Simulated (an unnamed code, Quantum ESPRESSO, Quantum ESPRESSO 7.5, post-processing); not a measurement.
## Ballistic transmission: Na chain with a N atom on top of one atom

Aim: the zero-bias transmission with pwcond for this junction: Na chain with a N atom on top of one atom.

Calculated with Quantum ESPRESSO 7.5; plane-wave DFT, PBEsol, GBRV ultrasoft pseudopotentials (cross-check by the unnamed code with PAW datasets).

## Step 1: Starting point

The cell holds 14 atoms: 13 Na and 1 N. Cell: a = 7.500 Å, b = 7.500 Å, c = 42.900 Å, α = 90.0°, β = 90.0°, γ = 90.0°. Regions: left lead, 6 atoms (6 Na); channel, 2 atoms (1 Na and 1 N); right lead, 6 atoms (6 Na). Vacuum lies along a and b. The structure is stacked along c, and the current runs across the ab planes.

## Step 2: Self-consistent run

One periodic cell holds a stretch of lead, the junction and more lead; the atoms stay as built.

File scf.in:

```
&control
  prefix = 'scf'
  outdir = './out'
  pseudo_dir = './pseudo'
  calculation = 'scf'
  tprnfor = .true.
/
&system
  ibrav = 0
  nat = 14
  ntyp = 2
  ecutwfc = 34
  ecutrho = 170
  occupations = 'smearing'
  smearing = 'mv'
  degauss = 0.01
/
&electrons
  conv_thr = 1e-07
  mixing_beta = 0.25
  electron_maxstep = 120
  mixing_mode = 'local-TF'
/
ATOMIC_SPECIES
  Na  22.9898  na_pbesol_v1.5.uspp.F.UPF
  N   14.0070  n_pbesol_v1.2.uspp.F.UPF
CELL_PARAMETERS angstrom
  7.50000000000000 0.00000000000000 0.00000000000000
  0.00000000000000 7.50000000000000 0.00000000000000
  0.00000000000000 0.00000000000000 42.89999999999999
ATOMIC_POSITIONS crystal
  Na  0.500000000000 0.500000000000 0.000000000000
  Na  0.500000000000 0.500000000000 0.076923076923
  Na  0.500000000000 0.500000000000 0.153846153846
  Na  0.500000000000 0.500000000000 0.230769230769
  Na  0.500000000000 0.500000000000 0.307692307692
  Na  0.500000000000 0.500000000000 0.384615384615
  Na  0.500000000000 0.500000000000 0.461538461538
  N   0.769346667000 0.500000000000 0.461538461538
  Na  0.500000000000 0.500000000000 0.538461538462
  Na  0.500000000000 0.500000000000 0.615384615385
  Na  0.500000000000 0.500000000000 0.692307692308
  Na  0.500000000000 0.500000000000 0.769230769231
  Na  0.500000000000 0.500000000000 0.846153846154
  Na  0.500000000000 0.500000000000 0.923076923077
K_POINTS automatic
  1 1 3 0 0 0
```

The run is started by

```sh
$ OMP_NUM_THREADS=1 mpirun -n 4 pw.x -nk 1 -in scf.in > scf.out
```

Planned after this: transmission with pwcond.x; the same in the unnamed code; all levels side by side. Settings of the main run: cutoff 34 Ry, smearing, Marzari-Vanderbilt smearing, smearing width 0.01 Ry, SCF threshold 1.00e-7 Ry, gbrv-pbesol-1.5 potentials, 1×1×3 k-mesh, mpi ranks 4, pools 1, omp threads 1.

Q: Predict the conductance by pwcond, in doubt; and conductance by the unnamed code.

pwcond (PBEsol, GBRV ultrasoft) gives 0 G₀ and the unnamed code (PAW) 0.269 G₀ a cell at the Fermi level; the pwcond value is in doubt, since its lead, cut out of the junction cell, has no channel at the Fermi level while the second code's lead has. No independent third code was run. The geometry is as built, not relaxed, and the leads are short.

```
conductance by pwcond, in doubt : 0 G₀
conductance by unnamed          : 0.269 G₀
```

Wall times in the study that this comes from, which may hold more runs than are used here (PBEsol, Na13N, 14 atoms), on shared hosts:

| program | run | k-mesh | cutoff | hardware | wall time |
| --- | --- | --- | --- | --- | --- |
| unnamed code | SCF and transmission | 1×1×4 | 420 eV | 4 threads of Arm Neoverse V2 | 28 s |

Each time is that of one step. Some steps read the files of earlier runs, which need not all be listed here.

[Logs are printed without paths, hosts, clocks, repeated set-up lines and the standing remarks that a program may print on its own settings, such as how far it seeks lower states.]

[Hosts, paths, dates, database ids (printed as entryN), source tags and the programs' standing remarks are cut or masked in the printed files.]

[Maps of the electrostatic potential energy from the unnamed code leave out the sawtooth potential of an applied field or a dipole correction, so their vacuum need not be flat; planar profiles and work functions include it.]
